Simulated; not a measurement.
# Stack of Hf2NOS MXene under blue phosphorene, shifted by a third of the diagonal in a perpendicular field, part 2 of 3

Aim: how the stack of Hf2NOS MXene under blue phosphorene, shifted by a third of the diagonal screens a field along its normal, and what the field does to its bands. A positive field points along +c.

Plane-wave DFT, PBE-D3(BJ), built-in PAW.

So far. Step 2 (Relaxing the slab): The lattice constant a goes from 3.249 to 3.282 Å.

## Step 3: Atoms held, field 0

A sawtooth potential applies the field, turning back in the middle of the vacuum. With the dipole correction the typed value is the field outside the slab. The induced dipole is small, so the SCF threshold is tight.

The cell differs from the one that the last finished run ended in (c 50.827 → 27.324 Å).

File input.yaml:

```yaml
crystal:
  lattice:
    - [3.2821930751, 0.0, 0.0]
    - [-1.6410965376, 2.8424625832, 0.0]
    - [0.0, 0.0, 27.3236682347]
  atoms:
    - { symbol: S, position: [0.3333333333, 0.6666666667, 0.3293847635] }
    - { symbol: Hf, position: [0.6666666667, 0.3333333333, 0.3876694479] }
    - { symbol: "N", position: [0.0, 0.0, 0.4370525166] }
    - { symbol: Hf, position: [0.3333333333, 0.6666666667, 0.4838985652] }
    - { symbol: O, position: [0.6666666667, 0.3333333333, 0.5186414635] }
    - { symbol: P, position: [0.0, 0.0, 0.6253585436] }
    - { symbol: P, position: [0.6666666667, 0.3333333333, 0.6706152365] }
kpoints:
  mp_grid: { grid: [18, 18, 1] }
  band_path:
    path: [[0, 0, 0], [0.5, 0, 0], [0.33333333, 0.33333333, 0], [0, 0, 0]]
    npoints: 16
hamiltonian:
  xc: pbe
  dispersion: d3bj
scf:
  occupations: { method: fermi_dirac, width: 0.02585 }
  convergence: { dr2_threshold: 1.0e-10 }
efield:
  axis: 3
  dipole_correction: true
  ramp_position: 0.97
  ramp_width: 0.06
  amplitude: 0
output:
  dos: { projected: true, e_range: [-6, 5] }
  bader: true
  write_potential: true
  write_density: true
  volumetric_format: npy
  elf: true
```

On the command line:

```console
$ dft run input.yaml --threads 4 --pin off --max-ram 6144MiB --backend cpu --events-out ev --progress --plain --runs-dir out
```

Numbers of over 12 decimals in the logs are rounded to 6 here.

What it wrote:

```text
[...]
Crystal: 7 atoms, lattice volume = 254.916 Å³
Basis set: ecut = 420 eV, 5083 PW (Γ)
Bands: 48, of which v1, the nominal top of the filled ones, is band 40 counted from 1 (39 counted from 0)
Symmetry: 6 space group operations
[...]
k-points: 37 of 324 (time reversal used)
[...]
SCF iter   1: F=—  HF=-34816.976163 eV  |F-HF|=—  |Δ(HF+E_count)|=         —  Δρ=4.01e-3  dr2=2.21e-1  ethr=1.77e-3  p=0.065 e·Å  D=4.64e-2 V/Å  ΔV_dip=-1.27 eV  dr2_dipole=4.02e-2  V_vac-E_F(+/−)=4.64/5.91 eV  ⟨swp⟩=9.0  Hψ=8728  notcnv=0  defer=2
efield: sawtooth ramp at fractional position 0.9700 (set: `efield.ramp_position`, or a place that a band, a saddle search or an elastic batch's reference lends), width 0.0600; the density the first Hamiltonian is built on has a dipole p = 0.065 e·Å; the dipole correction subtracts the counter field D = 4.64e-2 V/Å, which shifts the + side's vacuum level by -1.27 eV against the − side's; the planar-averaged density in the ramp window peaks in size at 2.0e-5 e/Å³
[...]
SCF iter   2: F=—  HF=-34816.959484 eV  |F-HF|=—  |Δ(HF+E_count)|=   1.67e-2  Δρ=1.43e-3  dr2=6.23e-2  ethr=2.80e-4  p=0.068 e·Å  D=4.79e-2 V/Å  ΔV_dip=-1.31 eV  dr2_dipole=3.09e-2  V_vac-E_F(+/−)=4.30/5.61 eV  ⟨swp⟩=2.3  Hψ=2606  notcnv=0  defer=63
[...]
SCF iter  14: F=-34816.954880 eV  HF=-34816.954880 eV  |F-HF|=6.55e-11  |Δ(HF+E_count)|=  4.51e-10  Δρ=7.83e-8  dr2=3.37e-11  ethr=1.00e-12  p=0.043 e·Å  D=3.03e-2 V/Å  ΔV_dip=-0.83 eV  dr2_dipole=8.48e-13  V_vac-E_F(+/−)=4.59/5.42 eV  ⟨swp⟩=12.4  Hψ=5900  notcnv=0
SCF 1 converged in 14 iterations: F = -34816.954880 eV  dr2 = 3.37e-11
[...]
NSCF: frozen V_eff on 49 k-points
efield: sawtooth ramp at fractional position 0.9700 (kept from the solve that this one continues, or follows in the run), width 0.0600; the density the first Hamiltonian is built on has a dipole p = 0.043 e·Å; the dipole correction subtracts the counter field D = 3.03e-2 V/Å, which shifts the + side's vacuum level by -0.83 eV against the − side's; the planar-averaged density in the ramp window peaks in size at 1.3e-6 e/Å³
[...]
SCF converged after 14 iterations
Free energy (F): -34816.954880 eV
[...]
Internal energy: -34816.949410 eV  (E = F + TS)
E sigma→0 (E₀):  -34816.952145 eV
Entropy (-TS):   -0.005470 eV (-0.781 meV/atom)
Fermi energy:    2.967626 eV
Dipole field:    D = 0.030333 V/Å  (p = 0.042731 e·Å, saw-weighted, corrected)
Work function:   Φ+ = 4.5931 eV   Φ− = 5.4219 eV
Levels:          The Fermi level and band energies are counted from a zero that moves with the ramp; work functions are not
[...]
--- Band table (eV; the first three rows and the last of 37) ---
  k-point 0: bands = [... 36 lower, 1.2159, 1.8976, 1.8976, 3.6415, 3.6891, 3.6891, 4.8541, 5.1306, ... 4 higher]
  k-point 1: bands = [... 36 lower, 1.2048, 1.6999, 1.8172, 3.5306, 3.8192, 3.8484, 4.9200, 5.0983, ... 4 higher]
  k-point 2: bands = [... 36 lower, 1.1238, 1.4109, 1.6471, 3.2798, 4.1232, 4.1283, 4.7258, 5.0891, ... 4 higher]
  k-point 36: bands = [... 36 lower, -0.3457, -0.2861, -0.0573, 3.4545, 4.2868, 4.4946, 5.1631, 6.1332, ... 4 higher]
--- Bader charges: 7 sites ---
  site symbol  charge [e]  shift [e]
     0      S     -1.0069     0.0002
     1     Hf      1.9094     0.0006
     2      N     -1.9063     0.0011
     3     Hf      2.3140     0.0035
     4      O     -1.3194     0.0027
     5      P      0.0089     0.0000
     6      P      0.0002     0.0000
  estimated error of the sums over rays = 8.9e-4 e
```

The job ended after 42 s (4 threads of Arm Neoverse V1, shared host; peak memory 0.91 GiB; 2.7 min of CPU time).

In the SCF lines HF is the Harris–Foulkes energy and dr2 the Hartree energy of the density residual, in eV; the loop may stop once dr2 is under the threshold and the program's other checks hold. Hψ counts applications of the Hamiltonian.

Numbers from this step:

```yaml
energy_at_zero_smearing: -34816.9521 eV
work_function_upper_face: 4.593 eV
work_function_lower_face: 5.422 eV
dipole_along_the_normal: 0.04273 e·Å
step_between_the_vacuum_levels: -0.8288 eV
```

Running mean over a fixed 2.7 Å (it still follows the layers) of the planar mean; the ramp of the sawtooth is left out. Electron's electrostatic potential energy less the Fermi level against z:

```csv
z (Å),electron's electrostatic potential energy less the Fermi level (eV)
3.5,5.42
4.0,5.42
4.5,5.42
5.0,5.42
5.5,5.42
6.0,5.39
6.5,5.28
7.0,4.72
7.5,2.94
8.0,0.614
8.5,-1.61
9.0,-4.44
9.5,-7.62
10.0,-9.26
10.5,-9.50
11.0,-9.85
11.5,-10.2
12.0,-10.4
12.5,-10.8
13.0,-11.2
13.5,-9.92
14.0,-7.66
14.5,-4.64
15.0,-1.77
15.5,-0.637
16.0,-1.95
16.5,-4.36
17.0,-7.35
17.5,-9.70
18.0,-9.40
18.5,-6.76
19.0,-3.74
19.5,-0.793
20.0,2.31
20.5,4.00
21.0,4.45
21.5,4.56
22.0,4.58
22.5,4.59
23.0,4.59
23.5,4.59
24.0,4.59
```

The density of states has structure finer than the step of the table below, so its rows give means over 0.2 eV, whole bins alone (the curve runs from -6 to 1.99 eV). Peaks (eV: height): -5.70: 9.41, -5.28: 8.11, -4.65: 13.3, -4.43: 13.1, -4.13: 7.86, -2.88: 9.06, -1.56: 9.04.

Density of states against energy, zero at the Fermi level; means over each step:

```csv
energy (eV),density of states (states/eV a cell)
-5.8,4.39
-5.6,5.58
-5.4,4.12
-5.2,5.39
-5.0,4.36
-4.8,3.84
-4.6,7.27
-4.4,7.68
-4.2,6.23
-4.0,5.50
-3.8,2.91
-3.6,1.52
-3.4,2.09
-3.2,2.38
-3.0,4.27
-2.8,5.22
-2.6,2.95
-2.4,2.74
-2.2,2.77
-2.0,3.34
-1.8,3.21
-1.6,4.15
-1.4,0.818
-1.2,0.453
-1.0,0.517
-0.8,0.861
-0.6,0.913
-0.4,1.01
-0.2,1.10
0.0,1.23
0.2,1.61
0.4,2.16
0.6,2.27
0.8,1.84
1.0,3.40
1.2,2.51
1.4,2.33
1.6,2.98
1.8,5.42
```

Projected DOS per atom over height of the atomic layer and energy from the Fermi level. Layers: S Hf N Hf O P P from below.

Ten even steps from '_' (0.00 states/eV) to '@' (2.11 states/eV), each cell a mean:
```
__--..**__----
__::__::__::::
__--__--__::::
__..__..__..::
__::__::__....
__::__..______
__..__..______
__..__________
______________
::________----
**::______----
++..______::::
++..______::::
@@::::__..----
++..______....
::________::::
==::==__++----
++==##..%%::::
--::==..%%::::
::::==..++----
__..++::==--::
__..====@@::::
```
Columns: height of the atomic layer (Å) from 9 to 18.3 (not evenly spaced); rows upwards: energy from the Fermi level (eV) from -5.96 to 1.96.

Electronic bands along the path, in eV, zero at the Fermi level:

```csv
point,band 36,band 37,band 38,band 39,band 40,band 41,band 42,band 43
Γ,-1.75,-1.75,-1.07,-1.07,0.67,0.72,0.72,1.89
halfway,-3.08,-2.56,-1.67,-1.57,-0.44,0.64,1.77,2.08
M,-3.89,-2.94,-2.81,-1.86,-1.07,0.37,1.76,2.00
halfway,-3.95,-3.28,-2.87,-2.61,-0.02,1.34,2.27,2.28
K,-3.54,-3.31,-3.25,-3.02,0.49,1.32,1.53,2.20
halfway,-3.80,-2.85,-2.13,-1.56,0.47,0.67,1.92,2.54
Γ,-1.75,-1.75,-1.07,-1.07,0.67,0.72,0.72,1.89
```

Valence density in the ca plane at fractional y = 0.333, with atoms of Hf and O and P within 0.2 Å of it. It is the smooth field of the valence electrons, not physical close to the nuclei.

Ten steps, logarithmic in the rise over the least value, from '0' (0 e/Å³) to '9' (29 e/Å³), each cell a mean:
```
00011123442111111222100001122221100000000000
00001147874110012454200000122222100000000000
00000158996200013665300000122012210000000000
00000158985100013565200000122112200000000000
00001135663111112343100000122222100000000000
00111112221111111111000001112211000000000000
00112211111121222100000011111110000000000000
00122211111122232100000011111100000000000000
00112111111111122110000011111110000000000000
```
Columns run along c (16.0 Å, from fractional 0.28 to 0.86 of the cell), rows up along a (3.3 Å). Atoms in or near the plane, at fractional coordinates: Hf at (0.39, 0.67), O at (0.52, 0.67), P at (0.67, 0.67).

Electrostatic potential energy in the ca plane at fractional y = 0.333, with atoms of Hf and O and P within 0.2 Å of it. With pseudopotentials it is smooth inside the atoms' cores, unlike the true potential.

Values in eV, 5 rows by 16 columns, each cell a mean:
```
  8   8   7   4 -17 -24   0   0 -11   3   6   2 -19 -10   7   8
  8   8   8   4 -28 -34  -3   2 -34  -6   7   2 -35 -25   6   8
  8   8   7   4 -18 -25   0  -1 -12   3   6   2 -20 -11   7   8
  8   8   6   0   0  -1   1 -10  -3   6   5  -3   0   4   7   8
  8   8   6   0   0  -1   1 -10  -4   6   5  -3   0   4   7   8
```
Columns run along c (16.0 Å, from fractional 0.21 to 0.79 of the cell; values clipped at the 3rd and 97th percentile), rows up along a (3.3 Å). Atoms in or near the plane, at fractional coordinates: Hf at (0.39, 0.67), O at (0.52, 0.67), P at (0.67, 0.67).

ELF in the ca plane at fractional y = 0.333, with atoms of Hf and O and P within 0.2 Å of it. It is the smooth field of the valence electrons, not physical close to the nuclei.

Ten even steps from '0' (0.00) to '9' (0.83), each cell a mean:
```
00000000000000001356642465223211368851024568
00000000000000000012215999512213799983001257
00000000000000000001117999721125875995000146
00000000000000000011116999711114887994000246
00000000000000000234423787312212589972012358
00000000000000012567863232135311235530036678
00000000000000024789986311466322211100278877
00000000000000025899997422577323310000279876
00000000000000013689984211256311112310157778
```
Columns run along c (16.0 Å, from fractional 0.07 to 0.65 of the cell), rows up along a (3.3 Å). Atoms in or near the plane, at fractional coordinates: Hf at (0.39, 0.67), O at (0.52, 0.67).

The work function of the upper face is 4.59 eV.

## Step 4: Single point, field 0.05 V/Å

Edit input.yaml of step 3 so:

```diff
@@ -29,6 +29,4 @@
   ramp_width: 0.06
-  amplitude: 0
+  amplitude: 0.05
 output:
-  dos: { projected: true, e_range: [-6, 5] }
-  bader: true
   write_potential: true
@@ -36,2 +34 @@
   volumetric_format: npy
-  elf: true
```

What it wrote:

```text
[...]
Crystal: 7 atoms, lattice volume = 254.916 Å³
Basis set: ecut = 420 eV, 5083 PW (Γ)
Bands: 48, of which v1, the nominal top of the filled ones, is band 40 counted from 1 (39 counted from 0)
Symmetry: 6 space group operations
[...]
k-points: 37 of 324 (time reversal used)
[...]
k-point 0: bands = [... 36 lower, 1.2523, 1.8737, 1.8737, 3.6197, 3.6702, 3.6702, 4.8346, 5.1653, ... 4 higher]
  k-point 1: bands = [... 36 lower, 1.2356, 1.6782, 1.7933, 3.5101, 3.8002, 3.8281, 4.9006, 5.1327, ... 4 higher]
  k-point 2: bands = [... 36 lower, 1.1294, 1.4160, 1.6229, 3.2596, 4.1042, 4.1076, 4.7608, 5.0682, ... 4 higher]
  k-point 36: bands = [... 36 lower, -0.3122, -0.2493, -0.0856, 3.4861, 4.2729, 4.4767, 5.1447, 6.1161, ... 4 higher]
[key lines of the parts left out:]
SCF converged after 16 iterations
Free energy (F): -34816.957685 eV
Fermi energy:    2.947509 eV
Dipole field:    D = 0.049289 V/Å  (p = 0.069436 e·Å, saw-weighted, corrected)
```

The job ended after 30 s (4 threads; peak memory 0.88 GiB; 1.9 min of CPU time).

The dipole is 0.0694 e·Å, 0.0267 e·Å from its value without field.

## Step 5: Atoms held, field -0.05 V/Å

Edit input.yaml of step 4 so:

```diff
@@ -29,3 +29,3 @@
   ramp_width: 0.06
-  amplitude: 0.05
+  amplitude: -0.05
 output:
```

What it wrote:

```text
[...]
Crystal: 7 atoms, lattice volume = 254.916 Å³
Basis set: ecut = 420 eV, 5083 PW (Γ)
Bands: 48, of which v1, the nominal top of the filled ones, is band 40 counted from 1 (39 counted from 0)
Symmetry: 6 space group operations
[...]
k-points: 37 of 324 (time reversal used)
[...]
k-point 0: bands = [... 36 lower, 1.1835, 1.9211, 1.9211, 3.6628, 3.7077, 3.7077, 4.8721, 5.0968, ... 4 higher]
  k-point 1: bands = [... 36 lower, 1.1739, 1.7217, 1.8407, 3.5507, 3.8378, 3.8683, 4.9371, 5.0657, ... 4 higher]
  k-point 2: bands = [... 36 lower, 1.1120, 1.4116, 1.6708, 3.2997, 4.1418, 4.1486, 4.6905, 5.1100, ... 4 higher]
  k-point 36: bands = [... 36 lower, -0.3792, -0.3221, -0.0294, 3.4224, 4.3010, 4.5122, 5.1811, 6.1499, ... 4 higher]
[key lines of the parts left out:]
SCF converged after 17 iterations
Free energy (F): -34816.953412 eV
Fermi energy:    2.987372 eV
Dipole field:    D = 0.011355 V/Å  (p = 0.015997 e·Å, saw-weighted, corrected)
```

Run time: 30 s. Hardware: 4 threads; peak memory 0.86 GiB; 2 min of CPU time.

The dipole is 0.0160 e·Å, -0.0267 e·Å from its value without field.

## Step 6: Single point, field 0.1 V/Å

Edit input.yaml of step 5 so:

```diff
@@ -29,3 +29,3 @@
   ramp_width: 0.06
-  amplitude: -0.05
+  amplitude: 0.1
 output:
```

What it wrote:

```text
[...]
Crystal: 7 atoms, lattice volume = 254.916 Å³
Basis set: ecut = 420 eV, 5083 PW (Γ)
Bands: 48, of which v1, the nominal top of the filled ones, is band 40 counted from 1 (39 counted from 0)
Symmetry: 6 space group operations
[...]
k-points: 37 of 324 (time reversal used)
[...]
k-point 0: bands = [... 36 lower, 1.2886, 1.8496, 1.8496, 3.5976, 3.6509, 3.6509, 4.8142, 5.2006, ... 4 higher]
  k-point 1: bands = [... 36 lower, 1.2659, 1.6569, 1.7690, 3.4893, 3.7809, 3.8075, 4.8799, 5.1679, ... 4 higher]
  k-point 2: bands = [... 36 lower, 1.1287, 1.4272, 1.5984, 3.2390, 4.0850, 4.0865, 4.7950, 5.0476, ... 4 higher]
  k-point 36: bands = [... 36 lower, -0.2787, -0.2120, -0.1142, 3.5170, 4.2591, 4.4584, 5.1259, 6.0988, ... 4 higher]
[key lines of the parts left out:]
SCF converged after 16 iterations
Free energy (F): -34816.961823 eV
Fermi energy:    2.927063 eV
Dipole field:    D = 0.068225 V/Å  (p = 0.096112 e·Å, saw-weighted, corrected)
```

Run time: 29 s. Hardware: 4 threads; peak memory 0.88 GiB; 1.9 min of CPU time.

The dipole is 0.0961 e·Å, 0.0534 e·Å from its value without field.

## Step 7: Atoms held, field 0.2 V/Å

Edit input.yaml of step 6 so:

```diff
@@ -29,3 +29,3 @@
   ramp_width: 0.06
-  amplitude: 0.1
+  amplitude: 0.2
 output:
```

What it wrote:

```text
[...]
Crystal: 7 atoms, lattice volume = 254.916 Å³
Basis set: ecut = 420 eV, 5083 PW (Γ)
Bands: 48, of which v1, the nominal top of the filled ones, is band 40 counted from 1 (39 counted from 0)
Symmetry: 6 space group operations
[...]
k-points: 37 of 324 (time reversal used)
[...]
k-point 0: bands = [... 36 lower, 1.3612, 1.8004, 1.8004, 3.5524, 3.6115, 3.6115, 4.7711, 5.2717, ... 4 higher]
  k-point 1: bands = [... 36 lower, 1.3234, 1.6169, 1.7197, 3.4467, 3.7415, 3.7654, 4.8362, 5.2390, ... 4 higher]
  k-point 2: bands = [... 36 lower, 1.1111, 1.4648, 1.5486, 3.1971, 4.0435, 4.0456, 4.8581, 5.0104, ... 4 higher]
  k-point 36: bands = [... 36 lower, -0.2118, -0.1723, -0.1368, 3.5763, 4.2332, 4.4210, 5.0876, 6.0635, ... 4 higher]
[key lines of the parts left out:]
SCF converged after 17 iterations
Free energy (F): -34816.974099 eV
Fermi energy:    2.885392 eV
Dipole field:    D = 0.106056 V/Å  (p = 0.149407 e·Å, saw-weighted, corrected)
```

Wall time 29 s (4 threads); peak memory 0.88 GiB; 1.9 min of CPU time.

The dipole is 0.149 e·Å, 0.107 e·Å from its value without field.

## Step 8: Single point, field 0.3 V/Å

Edit input.yaml of step 7 so:

```diff
@@ -29,4 +29,6 @@
   ramp_width: 0.06
-  amplitude: 0.2
+  amplitude: 0.3
 output:
+  dos: { projected: true, e_range: [-6, 5] }
+  bader: true
   write_potential: true
@@ -34 +36,2 @@
   volumetric_format: npy
+  elf: true
```

What it wrote:

```text
[...]
Crystal: 7 atoms, lattice volume = 254.916 Å³
Basis set: ecut = 420 eV, 5083 PW (Γ)
Bands: 48, of which v1, the nominal top of the filled ones, is band 40 counted from 1 (39 counted from 0)
Symmetry: 6 space group operations
[...]
k-points: 37 of 324 (time reversal used)
[...]
k-point 36: bands = [... 36 lower, -0.2311, -0.1454, -0.0613, 3.6306, 4.2105, 4.3829, 5.0484, 6.0275, ... 4 higher]
--- Bader charges: 7 sites ---
  site symbol  charge [e]  shift [e]
     0      S     -1.0194     0.0002
     1     Hf      1.9076     0.0006
     2      N     -1.9063     0.0011
     3     Hf      2.3191     0.0035
     4      O     -1.3151     0.0027
     5      P     -0.0045     0.0001
     6      P      0.0187     0.0001
  estimated error of the sums over rays = 8.0e-4 e
[key lines of the parts left out:]
SCF converged after 17 iterations
Free energy (F): -34816.991703 eV
Fermi energy:    2.842932 eV
Dipole field:    D = 0.143866 V/Å  (p = 0.202672 e·Å, saw-weighted, corrected)
```

It took 44 s on 4 threads; peak memory 0.9 GiB; 2.9 min of CPU time.

The dipole is 0.203 e·Å, 0.160 e·Å from its value without field.

## Step 9: Response, atoms held

This step: plane-wave DFT, PBE-D3(BJ), built-in PAW; response to a field along the normal, atoms held.

The dipoles give the slope, and the difference of two potentials shows where the field is screened.

Numbers from this step:

* equivalent conductor thickness p/(ε₀AE): 10.36 Å
* distance between the outer atoms: 9.324 Å

Dipole of the cell against applied field:

```csv
applied field (V/Å),dipole of the cell (e·Å)
-0.050,0.0160
0.000,0.0427
0.050,0.0694
0.100,0.0961
0.200,0.149
0.300,0.203
```

Local field over the applied field, running mean. From the potentials at -0.05 and 0.05 V/Å; running mean over 2.5 Å. Table of local field over applied field by z:

```csv
z (Å),local field over applied field
4.5,0.999
5.0,0.998
5.5,0.993
6.0,0.978
6.5,0.935
7.0,0.839
7.5,0.684
8.0,0.505
8.5,0.324
9.0,0.171
9.5,0.0804
10.0,0.0484
10.5,0.0371
11.0,0.0377
11.5,0.0443
12.0,0.0477
12.5,0.0518
13.0,0.0788
13.5,0.133
14.0,0.214
14.5,0.300
15.0,0.357
15.5,0.359
16.0,0.311
16.5,0.218
17.0,0.119
17.5,0.0635
18.0,0.0734
18.5,0.157
19.0,0.307
19.5,0.482
20.0,0.656
20.5,0.811
21.0,0.913
21.5,0.965
22.0,0.987
22.5,0.995
23.0,0.998
```

Electrons, planar mean, per unit field. The induced electron density by z:

```csv
z (Å),induced electron density (e/Å³ per V/Å)
4.5,2.2e-6
5.0,7.9e-6
5.5,2.8e-5
6.0,9.4e-5
6.5,3.0e-4
7.0,8.7e-4
7.5,0.00219
8.0,0.00379
8.5,0.00257
9.0,6.5e-4
9.5,5.4e-4
10.0,-5.6e-4
10.5,-1.2e-4
11.0,2.4e-4
11.5,2.9e-4
12.0,-1.2e-4
12.5,-6.2e-4
13.0,1.4e-4
13.5,-7.9e-5
14.0,-0.00174
14.5,-0.00167
15.0,-0.00166
15.5,6.9e-4
16.0,0.00243
16.5,0.00172
17.0,7.9e-4
17.5,5.4e-4
18.0,-8.6e-4
18.5,-6.6e-4
19.0,-0.00230
19.5,-0.00345
20.0,-0.00226
20.5,-0.00106
21.0,-4.4e-4
21.5,-1.7e-4
22.0,-6.3e-5
22.5,-2.2e-5
23.0,-7.2e-6
```

By hand: between -0.05 and 0.05 V/Å the dipole changes by 0.05344 e·Å, a slope of 0.5344 e·Å²/V. A perfect conductor of thickness t has p = ε₀AEt, so t = 180.95 × 0.5344 / 9.330 = 10.36 Å (e/ε₀ = 180.95 V·Å, A in Å²).

The induced dipole is that of a conductor 10.36 Å thick.

[end of part 2 of 3]

[Logs are printed without paths, hosts, clocks, repeated set-up lines and the standing remarks that a program may print on its own settings, such as how far it seeks lower states.]

[Hosts, paths, dates, database ids (printed as entryN), source tags and the programs' standing remarks are cut or masked in the printed files.]

[Maps of the electrostatic potential energy from the program leave out the sawtooth potential of an applied field or a dipole correction, so their vacuum need not be flat; planar profiles and work functions include it.]

[The density of states shown here was stored with 400 of the rows of the run's finer table, so its peaks can read low, often by over a quarter, or be missed, and its means over a window can be off by a tenth or more.]
